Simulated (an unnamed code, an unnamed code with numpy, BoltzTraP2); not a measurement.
# Band extrema and thermoelectric coefficients of Ba2SeS (invented, CuAu-ordered zincblende type), part 2 of 2

Aim: where do the bands of Ba2SeS (invented, CuAu-ordered zincblende type) have their extrema, how heavy are electrons and holes, and what Seebeck coefficient follows?

unnamed code; DFT PBE, scalar-relativistic, plane waves, PAW.

So far, gap on the ground-state mesh (eV): step 2 (a first look on a coarse mesh) 2.42; step 3 (relaxing cell and atoms, k-mesh 6×6×4, smearing width 0.02 eV) 2.56; step 9 (k-mesh 6×6×4, smearing width 0.01 eV, other band count) 2.56.

### 10. Transport from the interpolated bands

Boltzmann transport with one relaxation time: doping only moves the chemical potential, and τ drops out of the Seebeck and Hall coefficients.

This step: DFT PBE, scalar-relativistic, plane waves, PAW (unnamed code with numpy post-processing).

This step gave:

- hole density-of-states mass at 300 K: 7.61 m_e, all valleys
- electron density-of-states mass at 300 K: 0.396 m_e, all valleys; rough where light
- gap used: 2.556 eV

Rigid bands, constant relaxation time; rows that the mesh does not resolve are left out; y agrees with x. Transport, by row, the first 40 of 48 rows:

```csv
T (K),"doping (cm^-3, + holes)",mu - E_VBM (eV),S x (uV/K),S z (uV/K),sigma/tau x (1/(Ω m s)),sigma/tau z (1/(Ω m s)),kappa_e/tau x (W/(m K s)),kappa_e/tau z (W/(m K s)),S² sigma/tau x (W/(m K² s)),S² sigma/tau z (W/(m K² s)),"R_H, B along z (cm³/C)",Lorenz number (1e-8 V²/K²),conductivity mass (m_e),minority/majority carriers,mean S with tau ~ 1/DOS (uV/K)
300,-1.00e21,3.196,-15.7,-27.6,2.43e19,4.37e19,2.10e14,3.45e14,5.98e9,3.32e10,-0.00723,2.76,0.916,1.10e-54,63.3
300,-3.00e20,2.935,-22.3,-28.3,1.62e19,1.88e19,1.14e14,1.36e14,8.05e9,1.50e10,-0.0208,2.37,0.495,8.60e-50,-4.7
300,-1.00e20,2.747,-53.4,-55.3,6.49e18,6.90e18,4.44e13,4.79e13,1.85e10,2.11e10,-0.0625,2.29,0.425,3.80e-46,-32.1
300,-3.00e19,2.637,-111.1,-111.1,2.04e18,2.15e18,1.28e13,1.36e13,2.52e10,2.65e10,-0.208,2.1,0.407,8.80e-44,-77.3
300,-1.00e19,2.583,-186.2,-186,6.88e17,7.26e17,4.02e12,4.26e12,2.39e10,2.51e10,-0.623,1.95,0.402,2.20e-42,-145.9
300,-3.00e18,2.542,-282,-281.6,2.07e17,2.19e17,1.17e12,1.24e12,1.65e10,1.74e10,-2.08,1.88,0.4,3.50e-41,-238.2
300,-1.00e18,2.51,-374.3,-373.8,6.92e16,7.31e16,3.84e11,4.07e11,9.70e9,1.02e10,-6.23,1.85,0.399,3.60e-40,-329.2
300,-1.00e17,2.45,-571.6,-571.1,6.93e15,7.32e15,3.82e10,4.05e10,2.26e9,2.39e9,-62.3,1.84,0.399,3.70e-38,-525.9
300,1.00e17,0.2215,953,984.7,1.13e15,1.07e15,5.46e9,4.45e9,1.03e9,1.04e9,62.6,1.54,2.53,3.80e-38,912.5
300,1.00e18,0.162,754.6,786.3,1.13e16,1.07e16,5.46e10,4.45e10,6.45e9,6.63e9,6.26,1.54,2.53,3.80e-40,714.1
300,3.00e18,0.1336,659.9,691.6,3.40e16,3.22e16,1.64e11,1.34e11,1.48e10,1.54e10,2.09,1.54,2.53,4.20e-41,619.6
300,1.00e19,0.1024,556.3,587.8,1.13e17,1.07e17,5.46e11,4.46e11,3.50e10,3.71e10,0.626,1.54,2.53,3.70e-42,516.1
300,3.00e19,0.0737,462,492.9,3.39e17,3.23e17,1.64e12,1.34e12,7.23e10,7.84e10,0.208,1.54,2.54,4.10e-43,422.3
300,1.00e20,0.0417,359.5,388.6,1.12e18,1.08e18,5.43e12,4.52e12,1.45e11,1.64e11,0.0624,1.54,2.55,3.60e-44,321.5
300,3.00e20,0.0107,268.2,292.7,3.28e18,3.30e18,1.61e13,1.40e13,2.36e11,2.82e11,0.0207,1.56,2.57,3.60e-45,234
300,1.00e21,-0.0292,173.7,186.8,1.03e19,1.12e19,5.28e13,5.00e13,3.12e11,3.92e11,0.00621,1.63,2.65,2.30e-46,147.8
600,-1.00e21,3.155,-40.3,-55,2.51e19,4.08e19,4.73e14,6.75e14,4.08e10,1.24e11,-0.00746,2.97,0.929,5.30e-27,56.7
600,-3.00e20,2.923,-45,-58.7,1.54e19,1.83e19,2.03e14,2.64e14,3.11e10,6.31e10,-0.0214,2.27,0.516,1.60e-24,-11.1
600,-1.00e20,2.734,-98.8,-104.3,6.26e18,6.77e18,7.56e13,8.72e13,6.11e10,7.36e10,-0.0629,2.06,0.438,1.80e-22,-63.5
600,-3.00e19,2.611,-180.4,-183.2,1.98e18,2.10e18,2.22e13,2.48e13,6.43e10,7.05e10,-0.209,1.9,0.419,6.50e-21,-137.6
600,-1.00e19,2.536,-267.4,-269.5,6.67e17,7.07e17,7.23e12,8.02e12,4.77e10,5.14e10,-0.626,1.83,0.414,8.40e-20,-221.2
600,-3.00e18,2.466,-368.2,-370.1,2.01e17,2.13e17,2.15e12,2.38e12,2.73e10,2.92e10,-2.08,1.81,0.412,1.10e-18,-320.6
600,-1.00e18,2.408,-462.1,-463.9,6.71e16,7.11e16,7.13e11,7.89e11,1.43e10,1.53e10,-6.25,1.8,0.412,1.00e-17,-414.1
600,-1.00e17,2.288,-660.1,-661.9,6.71e15,7.11e15,7.12e10,7.87e10,2.93e9,3.12e9,-62.5,1.79,0.412,1.00e-15,-611.9
600,1.00e17,0.5028,1028,1030,9.15e14,9.81e14,6.85e9,5.88e9,9.66e8,1.04e9,71.4,1.16,3.01,1.00e-15,998.2
600,1.00e18,0.3837,829.3,831.6,9.15e15,9.81e15,6.85e10,5.88e10,6.29e9,6.79e9,7.14,1.16,3.01,1.00e-17,799.8
600,3.00e18,0.3269,734.7,737,2.74e16,2.94e16,2.05e11,1.76e11,1.48e10,1.60e10,2.38,1.16,3.01,1.10e-18,705.1
600,1.00e19,0.2646,630.9,633.2,9.15e16,9.81e16,6.85e11,5.88e11,3.64e10,3.93e10,0.714,1.16,3.01,1.00e-19,601.4
600,3.00e19,0.2076,536.3,538.5,2.74e17,2.94e17,2.05e12,1.76e12,7.88e10,8.53e10,0.238,1.16,3.01,1.10e-20,506.9
600,1.00e20,0.1446,432.8,434.6,9.11e17,9.79e17,6.84e12,5.89e12,1.71e11,1.85e11,0.0716,1.16,3.02,1.00e-21,403.5
600,3.00e20,0.0859,338.7,339.6,2.71e18,2.93e18,2.05e13,1.77e13,3.11e11,3.37e11,0.024,1.17,3.04,1.10e-22,310
600,1.00e21,0.0168,236.7,234.7,8.77e18,9.59e18,6.76e13,5.95e13,4.91e11,5.28e11,0.00735,1.2,3.12,8.40e-24,209.5
900,-1.00e21,3.11,-70.2,-82.4,2.50e19,3.79e19,7.28e14,9.34e14,1.24e11,2.57e11,-0.00778,3.02,0.961,1.20e-17,43.7
900,-3.00e20,2.892,-75.9,-94.9,1.39e19,1.70e19,2.86e14,3.81e14,8.04e10,1.53e11,-0.023,2.36,0.565,6.60e-16,-23.2
900,-1.00e20,2.708,-136.6,-148.1,5.80e18,6.46e18,9.94e13,1.26e14,1.08e11,1.42e11,-0.0649,2,0.468,2.10e-14,-90.8
900,-3.00e19,2.568,-226.5,-234.7,1.86e18,2.02e18,2.95e13,3.63e13,9.51e10,1.11e11,-0.213,1.85,0.443,4.30e-13,-178.2
900,-1.00e19,2.468,-316.8,-324.1,6.28e17,6.80e17,9.75e12,1.19e13,6.31e10,7.14e10,-0.637,1.8,0.436,4.70e-12,-267.2
900,-3.00e18,2.369,-419,-425.9,1.90e17,2.05e17,2.91e12,3.55e12,3.33e10,3.71e10,-2.12,1.78,0.434,5.60e-11,-368.7
900,-1.00e18,2.283,-513.2,-520.1,6.33e16,6.83e16,9.70e11,1.18e12,1.67e10,1.85e10,-6.36,1.78,0.434,5.10e-10,-462.8
900,-1.00e17,2.103,-711.4,-718.2,6.33e15,6.84e15,9.70e10,1.18e11,3.21e9,3.53e9,-63.6,1.78,0.433,5.20e-8,-660.9
```

Mean of the diagonal. Seebeck coefficient against p-type doping:

```
p-type doping (cm^-3)  300 K (μV/K)  600 K (μV/K)  900 K (μV/K)
               1.0e17           964          1028          1058
               1.0e18           765           830           859
               3.0e18           670           735           764
               1.0e19           567           632           661
               3.0e19           472           537           566
               1.0e20           369           433           462
               3.0e20           276           339           368
               1.0e21           178           236           263
```

The density of states has structure finer than the step of the table below, so its rows give means over 0.2 eV, whole bins alone (the curve runs from -1.5 to 4.04 eV). Peaks (eV: height): -0.70: 17.1, -0.54: 28.0, -0.38: 18.9, 3.40: 6.70.

The density of states by energy, zero at the valence-band maximum; means over each step:

| energy (eV) | density of states (states/eV/cell) |
| --- | --- |
| -1.4 | 0 |
| -1.2 | 0.0357 |
| -1.0 | 4.40 |
| -0.8 | 12.6 |
| -0.6 | 11.3 |
| -0.4 | 14.9 |
| -0.2 | 13.4 |
| 0.0 | 3.38 |
| 0.2 | 0 |
| 0.4 | 0 |
| 0.6 | 0 |
| 0.8 | 0 |
| 1.0 | 0 |
| 1.2 | 0 |
| 1.4 | 0 |
| 1.6 | 0 |
| 1.8 | 0 |
| 2.0 | 0 |
| 2.2 | 0 |
| 2.4 | 0 |
| 2.6 | 0.0584 |
| 2.8 | 0.174 |
| 3.0 | 0.304 |
| 3.2 | 2.06 |
| 3.4 | 4.71 |
| 3.6 | 4.10 |
| 3.8 | 3.87 |

Settings: bands on 12×12×8 points, 928 star functions (5 a point), sums on 70×70×50; no shift of the gap.

The thermal density-of-states mass of electrons, 0.40 mₑ, agrees with 0.38 mₑ from the curvature and the valley count.

### 11. BoltzTraP2

A public code on the same bands checks the own sums.

This step: DFT PBE, scalar-relativistic, plane waves, PAW; rigid bands, constant relaxation time (BoltzTraP2 26.3.1).

Started as:

```sh
$ btp2 -vv -n 2 interpolate -m 5 -e -0.12 -E 0.12 boltztrap.boltztrap
$ btp2 -vv -n 2 integrate interpolation.bt2 250:800:250
```

Run time: 4.2 s. Hardware: 2 threads of Intel Xeon Platinum 8375C at 2.90GHz (Ice Lake), shared host; peak memory 0.98 GiB; 4.5 s of CPU time.

Resolved: 1.6 or more steps of the interpolation mesh to the thermal or Fermi wavevector, and some 400 points in the thermal shell; interpolated between the rows of .condtens and .halltens to the stated doping; y agrees with x. Transport, by row:

```csv
T (K),"doping (cm^-3, + holes)",mu - E_VBM (eV),S x (uV/K),S z (uV/K),sigma/tau x (1/(Ω m s)),sigma/tau z (1/(Ω m s)),kappa_e/tau x (W/(m K s)),kappa_e/tau z (W/(m K s)),"R_H xyz, B along z (cm³/C)",resolved by the mesh
250,-1.00e21,3.202,-12.4,-27.9,2.42e19,4.57e19,1.70e14,2.75e14,-0.00717,yes
250,-3.00e20,2.937,-17,-18,1.72e19,1.97e19,9.05e13,1.10e14,-0.0197,no
250,-1.00e20,2.747,-41.5,-42.8,6.52e18,6.78e18,3.84e13,4.11e13,-0.0624,no
250,-3.00e19,2.64,-95.1,-94.1,2.02e18,2.10e18,1.14e13,1.23e13,-0.211,no
250,-1.00e19,2.588,-167.9,-164.6,6.72e17,7.27e17,3.44e12,3.58e12,-0.639,no
250,-1.00e18,2.524,-345.1,-346.3,6.98e16,7.46e16,3.39e11,3.47e11,-6.19,no
250,1.00e18,0.1282,730.1,773.8,1.20e16,1.05e16,5.01e10,3.80e10,6.23,yes
250,1.00e19,0.0784,532,575.3,1.19e17,1.05e17,5.03e11,3.82e11,0.623,yes
250,3.00e19,0.0545,437.9,480.3,3.57e17,3.16e17,1.50e12,1.15e12,0.207,yes
250,1.00e20,0.0275,336.3,375.6,1.18e18,1.07e18,4.98e12,3.91e12,0.0619,yes
250,3.00e20,0.001,246.6,278.9,3.42e18,3.30e18,1.47e13,1.22e13,0.0204,yes
250,1.00e21,-0.0344,155.8,172.4,1.06e19,1.15e19,4.76e13,4.49e13,0.00605,yes
500,-1.00e21,3.169,-30.8,-45.8,2.51e19,4.18e19,3.82e14,5.72e14,-0.00733,yes
500,-3.00e20,2.93,-38.4,-48.6,1.58e19,1.87e19,1.74e14,2.20e14,-0.021,yes
500,-1.00e20,2.74,-83.9,-88.2,6.38e18,6.78e18,6.65e13,7.46e13,-0.0624,no
500,-3.00e19,2.622,-162.1,-162.7,2.00e18,2.11e18,1.92e13,2.11e13,-0.208,no
500,-1.00e19,2.554,-246.6,-245.9,6.72e17,7.12e17,6.26e12,6.82e12,-0.627,yes
500,-1.00e18,2.445,-439.3,-438.5,6.76e16,7.17e16,6.19e11,6.69e11,-6.27,yes
500,1.00e18,0.3075,811.7,820.1,9.73e15,1.04e16,6.63e10,5.81e10,6.78,yes
500,1.00e19,0.2081,613.4,621.6,9.73e16,1.04e17,6.65e11,5.81e11,0.678,yes
500,3.00e19,0.1606,518.8,526.9,2.92e17,3.11e17,1.99e12,1.74e12,0.226,yes
500,1.00e20,0.108,415.5,423,9.68e17,1.04e18,6.64e12,5.83e12,0.0679,yes
500,3.00e20,0.0585,321.8,327.8,2.87e18,3.10e18,1.98e13,1.76e13,0.0227,yes
500,1.00e21,-6.00e-4,221.1,223,9.26e18,1.02e19,6.55e13,5.99e13,0.00695,yes
750,-1.00e21,3.133,-55,-68.4,2.53e19,3.95e19,6.06e14,8.18e14,-0.0076,yes
750,-3.00e20,2.911,-59.8,-76.9,1.47e19,1.78e19,2.44e14,3.25e14,-0.0221,yes
750,-1.00e20,2.724,-117.3,-126.4,6.07e18,6.62e18,8.77e13,1.06e14,-0.0634,no
750,-3.00e19,2.592,-205.1,-210.1,1.93e18,2.06e18,2.58e13,3.04e13,-0.21,yes
750,-1.00e19,2.505,-294.5,-298.2,6.51e17,6.94e17,8.49e12,9.93e12,-0.629,yes
750,-1.00e18,2.348,-490.2,-493.4,6.54e16,6.97e16,8.43e11,9.82e11,-6.29,yes
750,1.00e18,0.5022,848.1,843.8,8.34e15,8.95e15,6.79e10,5.59e10,7.77,yes
750,1.00e19,0.3533,649.7,645.5,8.34e16,8.95e16,6.81e11,5.61e11,0.777,yes
750,3.00e19,0.2821,555.1,550.8,2.50e17,2.68e17,2.04e12,1.69e12,0.259,yes
750,1.00e20,0.2036,451.4,446.9,8.31e17,8.93e17,6.81e12,5.62e12,0.0779,yes
750,3.00e20,0.1308,357,351.9,2.48e18,2.66e18,2.04e13,1.69e13,0.0261,yes
750,1.00e21,0.0467,254,247,8.04e18,8.67e18,6.72e13,5.60e13,0.00801,yes
```

### 12. Another input tried

In this try the input is made faulty on purpose, to show what that does.

An input tried on the way.

This step: DFT PBE, scalar-relativistic, plane waves, PAW (unnamed code).

File input.yaml:

```yaml
crystal:
  lattice:
    - [5.0764506857, 0.0, 0.0]
    - [0.0, 5.0764506857, 0.0]
    - [0.0, 0.0, 7.1660513014]
  atoms:
    - { symbol: S, position: [0.0, 0.0, 0.0] }
    - { symbol: Se, position: [0.5, 0.5, 0.5] }
    - { symbol: Ba, position: [0.0, 0.5, 0.2381051615] }
    - { symbol: Ba, position: [0.5, 0.0, 0.7618948385] }
kpoints:
  mp_grid: { grid: [6, 6, 4] }
hamiltonian:
  xc: pbe
scf:
  occupations: { method: fixed }
output:
  forces: true
  stress: true
  eigenvalues: true
phonons:
  electrical_resistivity: { temperatures: [300] }
  qmesh: [2, 2, 2]
```

Started as:

```sh
$ dft run input.yaml --threads 2 --pin off --max-ram 5120MiB --backend cpu --events-out ev --progress --plain --runs-dir out
```

Elapsed: 0.02 s, on 2 threads; peak memory 0.043 GiB.

The input was rejected at the start.

The program's message: “Error: phonons.electrical_resistivity with scf.occupations: <method: fixed | width below 1e-15 eV> — under fixed occupations no state is partly filled, and the resistivity is of the states about the F …”

The fault put into the input: a metal's resistivity asked of a crystal with a gap.

### 13. Another input tried, k-mesh 6×6×4

input.yaml: that of step 12 with these lines changed.

```diff
@@ -15,3 +15,3 @@
 scf:
-  occupations: { method: fixed }
+  occupations: { method: fermi_dirac, width: 0.05, conduction_electrons: -0.2 }
 output:
@@ -20,4 +20 @@
   eigenvalues: true
-phonons:
-  electrical_resistivity: { temperatures: [300] }
-  qmesh: [2, 2, 2]
```

It took 0.02 s on 2 threads; peak memory 0.041 GiB.

The program refused the input before any cycle.

The program's message: “Error: invalid value for `scf.occupations.conduction_electrons`: must be finite and ≥ 0.01; got -0.2”

The fault put into the input: a negative number of excited electrons.

### 14. Results

| Quantity | Value |
| --- | --- |
| gap | 2.556 eV, indirect |
| valence-band maximum | A |
| conduction-band minimum | Γ |
| electron masses (mₑ) | 0.373, 0.389, 0.389 |
| hole masses (mₑ) | 1.38, 1.38, 26.2 |
| Seebeck coefficient at 300 K, n-type 1e19 cm⁻³ (x, y, z) | -186, -186, -186 µV/K |
| Seebeck coefficient at 300 K, p-type 1e19 cm⁻³ (x, y, z) | 556, 556, 588 µV/K |

What this shows: Ba2SeS (invented, CuAu-ordered zincblende type) has an indirect gap of 2.56 eV at this level, from A to Γ, with conductivity masses of 0.38 mₑ (from the curvature) for electrons and 2.0 mₑ for holes. The conduction valley is nearly isotropic. At 1e20 cm⁻³ and 300 K the power factor over τ is larger for holes, by a factor of 7.8; equal relaxation times are assumed, which favours heavy bands. Between 1e17 and 1e18 cm⁻³ the Seebeck coefficient of holes falls by 198 µV/K, the (k/e) ln 10 = 198 µV/K a decade of a non-degenerate gas. At 300 K and 1e18 cm⁻³ the holes give a Lorenz number of 1.54e-8 V²/K², against 1.86e-8 for one parabolic band: bands that are flat along one direction or narrow against kT pull it down (1.49e-8 in two dimensions). Semilocal functionals usually give gaps that are too small, and light masses that are too light along with them. Spin–orbit coupling is left out, which can shift and split bands of the heavier elements. The structure was built on a prototype and is not known to exist; its stability against other structures was not tested.

[Launcher and loader lines and one remark on files are left out of these logs.]

[Logs are printed without paths, hosts, clocks, repeated set-up lines and the standing remarks that a program may print on its own settings, such as how far it seeks lower states.]

[Hosts, paths, dates, database ids (printed as entryN), source tags and the programs' standing remarks are cut or masked in the printed files.]
